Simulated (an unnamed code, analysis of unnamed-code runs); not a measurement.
## LiCl (Fm-3m):Co_Li (+2), core-level shifts

The cell holds 64 atoms: 31 Li, 32 Cl and 1 Co. Its edges and angles: a = 9.929 Å, b = 9.929 Å, c = 9.929 Å, α = 90.0°, β = 90.0°, γ = 90.0°. It derives from LiCl (space group Fm-3m). Nearest the centre at fractional (0.500, 0.500, 0.500): Co57 at 0.00 Å, Cl31 at 2.21 Å, Cl63 at 2.21 Å, Cl46 at 2.31 Å, Cl62 at 2.32 Å, Cl53 at 2.33 Å, Cl61 at 2.33 Å, Li12 at 3.63 Å. The cell carries charge +3.

- method: plane-wave PAW DFT, LDA+U; single point of a charged defect supercell with a full core hole on one atom (and 1 further level or step)
- program: the unnamed code and analysis of the unnamed code runs 0.2.0
- settings of one run: cutoff 420 eV, 1×1×1 k-mesh, smearing width 0.01 eV, host energy dense -624.738 eV/atom, host miss at planned k 0.0112287 eV/atom, planned k 1x1x1 Gamma-centred, hole atom 13, distance 5.52 Å, cell from the host's, relaxed in a run of its own, Hubbard terms Co d U_eff 2 eV
- cost: 6 runs, 9.8 min in all on 4 threads of Arm Neoverse V2, shared host (the runs of this entry)
- notes: The cell carries charge +3 in a uniform background. The run is spin-polarised, with a total moment of 2.00 μB a cell (absolute 2.37). One k-point samples the zone, so gaps and level spacings can miss the band edges. The program’s warnings: stability check not made.
- shift of Cl 2p on Cl31, 2.2 Å from the centre: +0.57 eV
- shift of Cl 2p on Cl8, 4.3 Å from the centre: -0.14 eV
- shift of Cl 2p on Cl14, 5.5 Å from the centre: +0.05 eV

The largest shift is +0.57 eV, on Cl31: a higher binding energy, as for an atom that has lost valence charge or screens less. Total-energy differences hold the final-state screening. The far atom is only some ångströms off, so it stands for the bulk roughly; holes see their images.

[Hosts, paths, dates, database ids (printed as entryN), source tags and the programs' standing remarks are cut or masked in the printed files.]
